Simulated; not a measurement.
Entries from a set of simulations; values are calculated unless marked as measured.

**λ, α²F and ρ(T) of BaZnCu in the AlB2 type**

Symmetry: P-6m2, No. 187, hexagonal system. Conventional cell: a = 4.523 Å, b = 4.523 Å, c = 4.559 Å, α = 90.00°, β = 90.00°, γ = 120.00°. Ba has 6 Zn at 3.47 Å and 6 Cu at 3.47 Å nearest. Zn has 3 Cu at 2.61 Å and 6 Ba at 3.47 Å nearest. Cu has 3 Zn at 2.61 Å and 6 Ba at 3.47 Å nearest. Farther neighbours are not listed.

- method: DFT PBE, scalar-relativistic, plane waves, PAW; PAW set soft_1
- program: unnamed code
- settings of one run: cutoff 420 eV, 9×9×6 k-mesh, Methfessel-Paxton occupations, smearing width 0.2 eV, 12×12×12 scattering mesh, 3×3×2 q-mesh, PAW set soft 1
- cost: 9 runs, 49 min in all on 4 threads of Arm Neoverse V2, shared host (the runs of this entry)
- notes: The structure was built from a prototype and need not be the compound’s stable phase. The program’s warnings: eigensolver not converged. The structure is a hand-built model. By the run’s own test, which takes the component that moves most, the resistivity at 300 K moves by 6 % between its two finest scattering meshes, so it is not converged. In the run quoted no mode is imaginary at the wavevectors of the 3×3×2 mesh; wavevectors off that mesh are interpolated. Only scattering by harmonic phonons counts; impurities, grain boundaries and thermal expansion are left out. The structure was built by hand as an ordered model, and its stability against other phases was not tested.
- run: PBE, q 3×3×2, k 9×9×6, scattering 12×12×12
- coupling constant λ: 0.409
- log mean phonon energy ħω_log: 8.09 meV
- states at the Fermi level: 0.919 states/eV/spin/cell
- resistivity at 300 K: 20.6, 20.6, 28.4 μΩ cm (xx, yy, zz)
- Drude plasma energy: 4.92, 4.92, 4.04 eV (xx, yy, zz)
- resistivity times mean free path: 14.1, 14.1, 16.8 × 10⁻¹⁶ Ω m² (xx, yy, zz)
- Hall coefficient at 300 K: 23, 23, 13 (field along x, y, z) × 10⁻¹¹ m³/C
- change between its two finest scattering meshes: λ 6 %, resistivity at 300 K 6 %
- time of that run: 22 min

On the last rung that gave a resistivity at the base settings (q 3×3×2, k 9×9×6, scattering 12×12×12), BaZnCu in the AlB2 type has λ = 0.41 and a phonon-limited resistivity of 23.2 μΩ cm at 300 K.

[Hosts, paths, dates, database ids (printed as entryN), source tags and the programs' standing remarks are cut or masked in the printed files.]
